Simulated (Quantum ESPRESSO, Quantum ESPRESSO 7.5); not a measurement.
# black phosphorene, 2 layers, AB stacking: a series in biaxial strain

What law, if any, do the results for black phosphorene, 2 layers, AB stacking follow against biaxial strain?

Calculated with Quantum ESPRESSO 7.5; plane-wave DFT, PBE, GBRV ultrasoft pseudopotentials (geometry by pw.x at PBE-D3(BJ), GBRV ultrasoft).

Most raw output is cut from this account.

## Step 1: Starting point

The cell holds 8 atoms: 8 P. Cell: a = 4.620 Å, b = 3.300 Å, c = 22.680 Å, α = 90.0°, β = 90.0°, γ = 90.0°. It derives from P. Vacuum lies along c.

Set-up: Cell and atoms are first relaxed with a D3(BJ) correction; each strained cell is then held and the atoms relax in it. A periodic run with 15 Å of vacuum in the starting cell gives the vacuum levels, and bands follow along a path.

Members -2, -1, 0, 1 and 2 took the same steps and show in the table alone.

## Step 2: Variable-cell relaxation of the reference

What the set-up leaves free in this member is relaxed.

Input file ref.relax.in:

```
&control
  prefix = 'ref.relax'
  outdir = './out'
  pseudo_dir = './pseudo'
  nstep = 80
  forc_conv_thr = 0.0004
  calculation = 'vc-relax'
  etot_conv_thr = 1e-06
/
&system
  ibrav = 0
  nat = 8
  ntyp = 1
  ecutwfc = 50
  ecutrho = 250
  vdw_corr = 'grimme-d3'
  dftd3_version = 4
  occupations = 'smearing'
  smearing = 'fd'
  degauss = 0.004
/
&electrons
  conv_thr = 1e-09
  mixing_beta = 0.4
  electron_maxstep = 120
  mixing_mode = 'plain'
/
&ions
/
&cell
  cell_dofree = '2Dxy'
  press_conv_thr = 0.3
/
ATOMIC_SPECIES
  P   30.9738  p_pbe_v1.5.uspp.F.UPF
CELL_PARAMETERS angstrom
  4.62000000000000 0.00000000000000 0.00000000000000
  0.00000000000000 3.30000000000000 0.00000000000000
  0.00000000000000 0.00000000000000 22.68000000000000
ATOMIC_POSITIONS crystal
  P   0.090000000000 0.000000000000 0.330687830688
  P   0.410000000000 0.500000000000 0.335097001764
  P   0.590000000000 0.500000000000 0.425044091711
  P   0.910000000000 0.000000000000 0.429453262787
  P   0.090000000000 0.500000000000 0.570546737213
  P   0.410000000000 0.000000000000 0.574955908289
  P   0.590000000000 0.000000000000 0.664902998236
  P   0.910000000000 0.500000000000 0.669312169312
K_POINTS automatic
  8 10 1 0 0 0
```

Started as:

```sh
$ OMP_NUM_THREADS=1 mpirun -n 4 pw.x -nk 4 -in ref.relax.in > ref.relax.out
```

It took 36 min on 4 MPI ranks of Arm Neoverse V2, shared host; peak memory 1.3 GiB.

Relaxation path (22 of 30):

| step | energy less that of the first step (eV) | largest force (eV/Å) | volume (Å³) |
| --- | --- | --- | --- |
| 1 | 0.0000 | 1.0769 | 345.78 |
| 2 | -0.1276 | 0.7822 | 344.60 |
| 4 | -0.2348 | 0.1416 | 340.89 |
| 5 | -0.2399 | 0.1561 | 339.84 |
| 7 | -0.2525 | 0.1673 | 337.20 |
| 8 | -0.2616 | 0.1614 | 334.99 |
| 9 | -0.2720 | 0.1452 | 331.85 |
| 11 | -0.2882 | 0.1805 | 324.59 |
| 12 | -0.2953 | 0.1235 | 322.54 |
| 13 | -0.3012 | 0.1112 | 322.13 |
| 15 | -0.3056 | 0.1157 | 324.02 |
| 16 | -0.3072 | 0.0987 | 324.81 |
| 18 | -0.3104 | 0.0808 | 324.50 |
| 19 | -0.3123 | 0.1179 | 323.64 |
| 20 | -0.3153 | 0.1525 | 322.57 |
| 22 | -0.3238 | 0.1052 | 322.49 |
| 23 | -0.3259 | 0.0502 | 324.13 |
| 24 | -0.3263 | 0.0246 | 324.86 |
| 26 | -0.3264 | 0.0141 | 325.00 |
| 27 | -0.3264 | 0.0130 | 324.96 |
| 29 | -0.3264 | 0.0023 | 324.92 |
| 30 | -0.3261 | 0.0023 | 324.92 |

```
cell as run  before  after  change
      a (Å)   4.620  4.334  -6.2 %
      b (Å)   3.300  3.306  +0.2 %
```

The atoms that moved most (Å, along periodic axes as changes of fractional coordinates times the final cell, across vacuum about the mean position):

```
atom      dx     dy      dz  length
  P3  -0.051  0.000   0.217   0.223
  P6   0.051  0.000  -0.217   0.223
  P8   0.048  0.000  -0.215   0.220
  P1  -0.048  0.000   0.215   0.220
  P5  -0.051  0.000  -0.117   0.128
  P4   0.051  0.000   0.117   0.128
  P2   0.048  0.000   0.115   0.124
  P7  -0.048  0.000  -0.115   0.124
```

 The last row is no step: it is a fresh SCF in the final cell with a new plane-wave basis, +0 meV from the row before.

Read from the output:

```
free energy             : -1691.2517 eV
energy at zero smearing : -1691.2502 eV
Fermi energy            : 1.254 eV
```

## Step 3: Relaxation with pw.x, -4 %

Input file m0.relax.in:

```
&control
  prefix = 'm0.relax'
  outdir = './out'
  pseudo_dir = './pseudo'
  nstep = 40
  forc_conv_thr = 0.0003
  calculation = 'relax'
  tstress = .true.
/
&system
  ibrav = 0
  nat = 8
  ntyp = 1
  ecutwfc = 50
  ecutrho = 250
  vdw_corr = 'grimme-d3'
  dftd3_version = 4
  occupations = 'smearing'
  smearing = 'fd'
  degauss = 0.002
/
&electrons
  conv_thr = 1e-09
  mixing_beta = 0.4
  electron_maxstep = 120
  mixing_mode = 'plain'
/
&ions
/
ATOMIC_SPECIES
  P   30.9738  p_pbe_v1.5.uspp.F.UPF
CELL_PARAMETERS angstrom
  4.16042481600000 0.00000000000000 0.00000000000000
  0.00000000000000 3.17349914304000 0.00000000000000
  0.00000000000000 0.00000000000000 22.68000000000000
ATOMIC_POSITIONS crystal
  P   0.078831326700 0.000000000000 0.340149910700
  P   0.421055604000 0.500000000000 0.340150539400
  P   0.578150815000 0.500000000000 0.434620985600
  P   0.921752927400 0.000000000000 0.434621085600
  P   0.078247072600 0.500000000000 0.565378914400
  P   0.421849185000 0.000000000000 0.565379014400
  P   0.578944396000 0.000000000000 0.659849460600
  P   0.921168673300 0.500000000000 0.659850089300
K_POINTS automatic
  8 10 1 0 0 0
```

Started as:

```sh
$ OMP_NUM_THREADS=1 mpirun -n 4 pw.x -nk 4 -in m0.relax.in > m0.relax.out
```

Elapsed: 7.9 min, on 4 MPI ranks; peak memory 1.1 GiB; 32 min of CPU time.

Step by step:

```
step  energy less that of the first step (eV)  largest force (eV/Å)
   1                                   0.0000                0.9858
   2                                  -0.1082                0.4695
   3                                  -0.1450                0.1297
   4                                  -0.1475                0.0840
   5                                  -0.1488                0.0341
   6                                  -0.1490                0.0104
   7                                  -0.1490                0.0077
```

The atoms that moved most (Å):

| atom | dx | dy | dz | length |
| --- | --- | --- | --- | --- |
| P6 | 0.037 | 0.000 | -0.024 | 0.045 |
| P3 | -0.037 | 0.000 | 0.024 | 0.045 |
| P4 | 0.037 | 0.000 | 0.024 | 0.045 |
| P5 | -0.037 | 0.000 | -0.024 | 0.045 |
| P7 | -0.034 | 0.000 | 0.021 | 0.040 |
| P2 | 0.034 | 0.000 | -0.021 | 0.040 |
| P1 | -0.034 | 0.000 | -0.021 | 0.040 |
| P8 | 0.034 | 0.000 | 0.021 | 0.040 |

The relaxation lowers the energy by 19 meV an atom.

Numbers from this step:

| Item | Value |
| --- | --- |
| free energy | -1690.9980 eV |
| energy at zero smearing | -1690.9970 eV |
| Fermi energy | 1.654 eV |

## Step 4: Ground state, -4 %

The self-consistent run of this member.

Level of this step: plane-wave DFT, PBE, GBRV ultrasoft pseudopotentials (Quantum ESPRESSO 7.5).

Input file m0.scf.in:

```
&control
  prefix = 'm0.scf'
  outdir = './out'
  pseudo_dir = './pseudo'
  calculation = 'scf'
  tprnfor = .true.
/
&system
  ibrav = 0
  nat = 8
  ntyp = 1
  ecutwfc = 40
  ecutrho = 200
  occupations = 'smearing'
  smearing = 'fd'
  degauss = 0.002
  nbnd = 24
/
&electrons
  conv_thr = 1e-09
  mixing_beta = 0.4
  electron_maxstep = 120
  mixing_mode = 'plain'
/
ATOMIC_SPECIES
  P   30.9738  p_pbe_v1.5.uspp.F.UPF
CELL_PARAMETERS angstrom
  4.16042481600000 0.00000000000000 0.00000000000000
  0.00000000000000 3.17349914304000 0.00000000000000
  0.00000000000000 0.00000000000000 22.68000000000000
ATOMIC_POSITIONS crystal
  P   0.070673799500 0.000000000000 0.339233245300
  P   0.429220825800 0.500000000000 0.339232571500
  P   0.569168083800 0.500000000000 0.435687652000
  P   0.930734267200 0.000000000000 0.435688046200
  P   0.069265732800 0.500000000000 0.564311953800
  P   0.430831916200 0.000000000000 0.564312348000
  P   0.570779174200 0.000000000000 0.660767428500
  P   0.929326200500 0.500000000000 0.660766754700
K_POINTS automatic
  8 10 1 0 0 0
```

Started as:

```sh
$ OMP_NUM_THREADS=1 mpirun -n 4 pw.x -nk 4 -in m0.scf.in > m0.scf.out
```

Wall time 56 s (4 MPI ranks); peak memory 0.58 GiB; 3.7 min of CPU time.

This step gave:

| Quantity | Value |
| --- | --- |
| free energy | -1688.3487 eV |
| energy at zero smearing | -1688.3476 eV |
| valence top, on the run's zero | 1.635 eV |
| conduction bottom, on the run's zero | 1.692 eV |
| gap by band count | 0.05649 eV |

## Step 5: Potential by pp.x, -4 %

plot_num = 11 writes the bare and Hartree potential, from which vacuum levels or, in a crystal, the mean potential are read.

Input file m0.pot.in:

```
&inputpp
  prefix = 'm0.scf'
  outdir = './out'
  filplot = 'm0.pot.dat'
  plot_num = 11
/
```

Started as:

```sh
$ OMP_NUM_THREADS=1 mpirun -n 4 pp.x -in m0.pot.in > m0.pot.out
```

The job ended after 0.85 s (4 MPI ranks; peak memory 0.11 GiB).

Read from the output:

- slope of the potential above: 1.13e-4 eV/Å
- upper vacuum line continued to the top atoms, over the valence top: 4.408 eV
- slope of the potential below: -8.05e-5 eV/Å
- lower vacuum line continued to the bottom atoms, over the valence top: 4.408 eV
- vacuum level at the upper face over the valence top of the mesh: 4.408 eV
- vacuum level at the lower face over the valence top of the mesh: 4.408 eV

The potential energy, planar mean oscillates, so the rows of the table below give means over windows of 1 Å about each position, cut where the curve ends. Its maxima inside the range that stand out by 2 % of the span (Å: eV): 8.7: -0.834, 11.3: 2.72, 13.9: -0.834. Its minima: 7.7: -19.9, 9.9: -20.0, 12.8: -20.0, 15.0: -19.9.

Electrostatic potential energy of an electron; zero at the highest filled level of the SCF mesh. The potential energy, planar mean by z; means over each step:

| z (Å) | potential energy, planar mean (eV) |
| --- | --- |
| 0 | 4.41 |
| 1 | 4.41 |
| 2 | 4.41 |
| 3 | 4.41 |
| 4 | 4.41 |
| 5 | 4.37 |
| 6 | 3.80 |
| 7 | -5.31 |
| 8 | -13.6 |
| 9 | -4.08 |
| 10 | -15.4 |
| 11 | 0.624 |
| 12 | -3.54 |
| 13 | -14.9 |
| 14 | -3.19 |
| 15 | -15.9 |
| 16 | -0.0315 |
| 17 | 4.17 |
| 18 | 4.39 |
| 19 | 4.41 |
| 20 | 4.41 |
| 21 | 4.41 |
| 22 | 4.41 |

## Step 6: Bands along a path, -4 %

Bands along a path place the edges.

m0.bands.in is the input of step 4 with these lines changed:

```diff
@@ -1,7 +1,6 @@
 &control
-  prefix = 'm0.scf'
+  prefix = 'm0.bands'
   outdir = './out'
   pseudo_dir = './pseudo'
-  calculation = 'scf'
-  tprnfor = .true.
+  calculation = 'bands'
 /
@@ -16,6 +15,6 @@
   degauss = 0.002
-  nbnd = 24
+  nbnd = 26
 /
 &electrons
-  conv_thr = 1e-09
+  conv_thr = 1e-07
   mixing_beta = 0.4
@@ -39,3 +38,8 @@
   P   0.929326200500 0.500000000000 0.660766754700
-K_POINTS automatic
-  8 10 1 0 0 0
+K_POINTS crystal_b
+5
+  0.0000000000 0.0000000000 0.0000000000 12
+  0.5000000000 0.0000000000 0.0000000000 12
+  0.5000000000 0.5000000000 0.0000000000 12
+  0.0000000000 0.5000000000 0.0000000000 12
+  0.0000000000 0.0000000000 0.0000000000 1
```

Started as:

```sh
$ cp -r out/m0.scf.save out/m0.bands.save
$ cp out/m0.scf.xml out/m0.bands.xml
$ OMP_NUM_THREADS=1 mpirun -n 4 pw.x -nk 4 -in m0.bands.in > m0.bands.out
```

It took 1.9 min on 4 MPI ranks; peak memory 0.45 GiB; 7.7 min of CPU time.

This step gave:

```
valence top, on the run's zero       : 1.636 eV
conduction bottom, on the run's zero : 1.545 eV
```

Band numbers count within the set of bands kept for display. The electronic bands at the labelled points (eV, zero at the highest filled level of the SCF mesh; # counts the bands kept):

```
  point    #11    #12    #13    #14   #15   #16   #17   #18
      Γ  -2.04  -1.80  -0.84  -0.43  0.24  0.58  1.27  1.61
halfway  -1.95  -1.54  -0.87  -0.76  0.80  1.86  1.93  2.08
      X  -0.91  -0.91  -0.61  -0.61  1.79  1.79  2.19  2.19
halfway  -2.29  -2.29  -1.72  -1.72  2.02  2.02  3.19  3.19
      S  -2.20  -2.20  -2.20  -2.20  1.88  1.88  1.88  1.88
halfway  -2.53  -2.53  -1.90  -1.90  1.53  1.53  1.75  1.75
      Y  -2.76  -2.76  -2.34  -2.34  0.65  0.65  0.83  0.83
halfway  -2.72  -2.30  -0.95  -0.76  0.31  0.75  1.23  1.41
      Γ  -2.04  -1.80  -0.84  -0.43  0.24  0.58  1.27  1.61
```

By band count these two levels touch or overlap: there is no gap, and they are no band edges.

## Step 7: Relaxation with pw.x, -3 %

Level of this step: plane-wave DFT, PBE-D3(BJ), GBRV ultrasoft pseudopotentials (Quantum ESPRESSO 7.5).

Input file m1.relax.in:

```
&control
  prefix = 'm1.relax'
  outdir = './out'
  pseudo_dir = './pseudo'
  nstep = 40
  forc_conv_thr = 0.0003
  calculation = 'relax'
  tstress = .true.
/
&system
  ibrav = 0
  nat = 8
  ntyp = 1
  ecutwfc = 50
  ecutrho = 250
  vdw_corr = 'grimme-d3'
  dftd3_version = 4
  occupations = 'smearing'
  smearing = 'fd'
  degauss = 0.002
/
&electrons
  conv_thr = 1e-09
  mixing_beta = 0.4
  electron_maxstep = 120
  mixing_mode = 'plain'
/
&ions
/
ATOMIC_SPECIES
  P   30.9738  p_pbe_v1.5.uspp.F.UPF
CELL_PARAMETERS angstrom
  4.20376257450000 0.00000000000000 0.00000000000000
  0.00000000000000 3.20655642578000 0.00000000000000
  0.00000000000000 0.00000000000000 22.68000000000000
ATOMIC_POSITIONS crystal
  P   0.078831326700 0.000000000000 0.340149910700
  P   0.421055604000 0.500000000000 0.340150539400
  P   0.578150815000 0.500000000000 0.434620985600
  P   0.921752927400 0.000000000000 0.434621085600
  P   0.078247072600 0.500000000000 0.565378914400
  P   0.421849185000 0.000000000000 0.565379014400
  P   0.578944396000 0.000000000000 0.659849460600
  P   0.921168673300 0.500000000000 0.659850089300
K_POINTS automatic
  8 10 1 0 0 0
```

Started as:

```sh
$ OMP_NUM_THREADS=1 mpirun -n 4 pw.x -nk 4 -in m1.relax.in > m1.relax.out
```

Elapsed: 6.5 min, on 4 MPI ranks; peak memory 1.1 GiB.

Relaxation path:

```
step  energy less that of the first step (eV)  largest force (eV/Å)
   1                                   0.0000                0.6973
   2                                  -0.0550                0.3579
   3                                  -0.0774                0.0925
   4                                  -0.0786                0.0607
   5                                  -0.0793                0.0148
   6                                  -0.0793                0.0045
```

The atoms that moved most (Å):

| atom | dx | dy | dz | length |
| --- | --- | --- | --- | --- |
| P3 | -0.027 | 0.000 | 0.018 | 0.033 |
| P6 | 0.027 | 0.000 | -0.018 | 0.033 |
| P4 | 0.027 | 0.000 | 0.018 | 0.033 |
| P5 | -0.027 | 0.000 | -0.018 | 0.033 |
| P2 | 0.025 | 0.000 | -0.016 | 0.030 |
| P7 | -0.025 | 0.000 | 0.016 | 0.030 |
| P8 | 0.025 | 0.000 | 0.016 | 0.030 |
| P1 | -0.025 | 0.000 | -0.016 | 0.030 |

The relaxation lowers the energy by 10 meV an atom.

Read from the output:

| Quantity | Value |
| --- | --- |
| free energy | -1691.1118 eV |
| energy at zero smearing | -1691.1116 eV |
| Fermi energy | 1.489 eV |

## Step 8: SCF with pw.x, -3 %

Level of this step: plane-wave DFT, PBE, GBRV ultrasoft pseudopotentials (Quantum ESPRESSO 7.5).

Input file m1.scf.in:

```
&control
  prefix = 'm1.scf'
  outdir = './out'
  pseudo_dir = './pseudo'
  calculation = 'scf'
  tprnfor = .true.
/
&system
  ibrav = 0
  nat = 8
  ntyp = 1
  ecutwfc = 40
  ecutrho = 200
  occupations = 'smearing'
  smearing = 'fd'
  degauss = 0.002
  nbnd = 24
/
&electrons
  conv_thr = 1e-09
  mixing_beta = 0.4
  electron_maxstep = 120
  mixing_mode = 'plain'
/
ATOMIC_SPECIES
  P   30.9738  p_pbe_v1.5.uspp.F.UPF
CELL_PARAMETERS angstrom
  4.20376257450000 0.00000000000000 0.00000000000000
  0.00000000000000 3.20655642578000 0.00000000000000
  0.00000000000000 0.00000000000000 22.68000000000000
ATOMIC_POSITIONS crystal
  P   0.072909210200 0.000000000000 0.339431357800
  P   0.426984273800 0.500000000000 0.339430876500
  P   0.571629449600 0.500000000000 0.435412201300
  P   0.928272341500 0.000000000000 0.435412509100
  P   0.071727658500 0.500000000000 0.564587490900
  P   0.428370550400 0.000000000000 0.564587798700
  P   0.573015726200 0.000000000000 0.660569123500
  P   0.927090789800 0.500000000000 0.660568642200
K_POINTS automatic
  8 10 1 0 0 0
```

Started as:

```sh
$ OMP_NUM_THREADS=1 mpirun -n 4 pw.x -nk 4 -in m1.scf.in > m1.scf.out
```

The job ended after 57 s (4 MPI ranks; peak memory 0.79 GiB; 3.8 min of CPU time).

This step gave:

| Quantity | Value |
| --- | --- |
| free energy | -1688.5152 eV |
| energy at zero smearing | -1688.5151 eV |
| valence top, on the run's zero | 1.375 eV |
| conduction bottom, on the run's zero | 1.595 eV |
| gap by band count | 0.2203 eV |

## Step 9: Relaxation with pw.x, 3 %

Level of this step: plane-wave DFT, PBE-D3(BJ), GBRV ultrasoft pseudopotentials (Quantum ESPRESSO 7.5).

Input file m7.relax.in:

```
&control
  prefix = 'm7.relax'
  outdir = './out'
  pseudo_dir = './pseudo'
  nstep = 40
  forc_conv_thr = 0.0003
  calculation = 'relax'
  tstress = .true.
/
&system
  ibrav = 0
  nat = 8
  ntyp = 1
  ecutwfc = 50
  ecutrho = 250
  vdw_corr = 'grimme-d3'
  dftd3_version = 4
  occupations = 'smearing'
  smearing = 'fd'
  degauss = 0.002
/
&electrons
  conv_thr = 1e-09
  mixing_beta = 0.4
  electron_maxstep = 120
  mixing_mode = 'plain'
/
&ions
/
ATOMIC_SPECIES
  P   30.9738  p_pbe_v1.5.uspp.F.UPF
CELL_PARAMETERS angstrom
  4.46378912550000 0.00000000000000 0.00000000000000
  0.00000000000000 3.40490012222000 0.00000000000000
  0.00000000000000 0.00000000000000 22.68000000000000
ATOMIC_POSITIONS crystal
  P   0.078831326700 0.000000000000 0.340149910700
  P   0.421055604000 0.500000000000 0.340150539400
  P   0.578150815000 0.500000000000 0.434620985600
  P   0.921752927400 0.000000000000 0.434621085600
  P   0.078247072600 0.500000000000 0.565378914400
  P   0.421849185000 0.000000000000 0.565379014400
  P   0.578944396000 0.000000000000 0.659849460600
  P   0.921168673300 0.500000000000 0.659850089300
K_POINTS automatic
  8 10 1 0 0 0
```

Started as:

```sh
$ OMP_NUM_THREADS=1 mpirun -n 4 pw.x -nk 4 -in m7.relax.in > m7.relax.out
```

Wall time 8.3 min (4 MPI ranks); peak memory 1.3 GiB.

Relaxation path:

```
step  energy less that of the first step (eV)  largest force (eV/Å)
   1                                   0.0000                0.4926
   2                                  -0.0317                0.3168
   3                                  -0.0510                0.1311
   4                                  -0.0551                0.0485
   5                                  -0.0554                0.0317
   6                                  -0.0556                0.0102
   7                                  -0.0556                0.0032
```

The atoms that moved most (Å):

| atom | dx | dy | dz | length |
| --- | --- | --- | --- | --- |
| P5 | 0.027 | 0.000 | 0.012 | 0.029 |
| P4 | -0.027 | 0.000 | -0.012 | 0.029 |
| P3 | 0.027 | 0.000 | -0.012 | 0.029 |
| P6 | -0.027 | 0.000 | 0.012 | 0.029 |
| P1 | 0.026 | 0.000 | 0.013 | 0.029 |
| P8 | -0.026 | 0.000 | -0.013 | 0.029 |
| P7 | 0.026 | 0.000 | -0.013 | 0.029 |
| P2 | -0.026 | 0.000 | 0.013 | 0.029 |

The relaxation lowers the energy by 7 meV an atom.

This step gave:

- free energy: -1691.1217 eV
- Fermi energy: 0.9699 eV

## Step 10: SCF with pw.x, 3 %

Level of this step: plane-wave DFT, PBE, GBRV ultrasoft pseudopotentials (Quantum ESPRESSO 7.5).

Input file m7.scf.in:

```
&control
  prefix = 'm7.scf'
  outdir = './out'
  pseudo_dir = './pseudo'
  calculation = 'scf'
  tprnfor = .true.
/
&system
  ibrav = 0
  nat = 8
  ntyp = 1
  ecutwfc = 40
  ecutrho = 200
  occupations = 'smearing'
  smearing = 'fd'
  degauss = 0.002
  nbnd = 24
/
&electrons
  conv_thr = 1e-09
  mixing_beta = 0.4
  electron_maxstep = 120
  mixing_mode = 'plain'
/
ATOMIC_SPECIES
  P   30.9738  p_pbe_v1.5.uspp.F.UPF
CELL_PARAMETERS angstrom
  4.46378912550000 0.00000000000000 0.00000000000000
  0.00000000000000 3.40490012222000 0.00000000000000
  0.00000000000000 0.00000000000000 22.68000000000000
ATOMIC_POSITIONS crystal
  P   0.084639716000 0.000000000000 0.340709651100
  P   0.415250228600 0.500000000000 0.340709453600
  P   0.584122254500 0.500000000000 0.434095975900
  P   0.915779040600 0.000000000000 0.434096505200
  P   0.084220959400 0.500000000000 0.565903494800
  P   0.415877745500 0.000000000000 0.565904024100
  P   0.584749771400 0.000000000000 0.659290546400
  P   0.915360284000 0.500000000000 0.659290348900
K_POINTS automatic
  8 10 1 0 0 0
```

Started as:

```sh
$ OMP_NUM_THREADS=1 mpirun -n 4 pw.x -nk 4 -in m7.scf.in > m7.scf.out
```

It took 64 s on 4 MPI ranks; peak memory 0.66 GiB; 4.2 min of CPU time.

Read from the output:

| Item | Value |
| --- | --- |
| free energy | -1688.8148 eV |
| valence top, on the run's zero | 0.7524 eV |
| conduction bottom, on the run's zero | 1.206 eV |
| gap by band count | 0.4534 eV |

(Continued in part 2 of 2.)

[Logs are printed without paths, hosts, clocks, repeated set-up lines and the standing remarks that a program may print on its own settings, such as how far it seeks lower states.]

[Hosts, paths, dates, database ids (printed as entryN), source tags and the programs' standing remarks are cut or masked in the printed files.]

[Maps of the electrostatic potential energy from the unnamed code leave out the sawtooth potential of an applied field or a dipole correction, so their vacuum need not be flat; planar profiles and work functions include it.]
